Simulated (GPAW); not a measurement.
# Calculated records

```xyz
5
Lattice="2.510 0.000 0.000 1.255 2.174 0.000 0.000 0.000 20.711" Properties=species:S:1:pos:R:3 subject="STM contrast on H/Co(0001)" method="GPAW, PAW setups; slab in vacuum (and 1 further level or step)" program="GPAW 26.7.0" settings_of_one_run="mode pw, cutoff 500 eV, PBE, k mesh (14, 14), fermi-dirac smearing, smearing width 0.1 eV, nbands 160, dipole on, probe 4.8 Å, height 3 Å, STM (-0.5, 0.5) V, collinear spin, starting moments 1.7 1.7 1.7 1.7 0 μB" cost="3 runs, 46 min in all on 1 thread of Arm Neoverse V2, shared host (the runs of this entry)" notes="The images are of Tersoff-Hamann type: an s-wave tip, no tip-sample forces, heights closer than in a microscope. One magnetic start was tried; another order may lie lower. The in-plane lattice was kept as typed, which isn’t the functional’s own and leaves some strain; spin-orbit coupling and temperature are left out." work_function_upper_and_lower_face="4.874 and 4.990 eV" dipole_along_the_normal="0.00351 e Å" corrugation_at_minus_0p5_v="0.0324 Å as printed, 0.020 Å or less without short-wave noise" corrugation_at_0p5_v="0.0309 Å"
Co    2.510    1.449    7.000
Co    0.000    0.000    9.036
Co    2.510    1.449   11.066
Co    0.000    0.000   13.072
H     2.510    1.449   13.984
```

[Logs are printed without paths, hosts, clocks, repeated set-up lines and the standing remarks that a program may print on its own settings, such as how far it seeks lower states.]

[Hosts, paths, dates, database ids (printed as entryN), source tags and the programs' standing remarks are cut or masked in the printed files.]
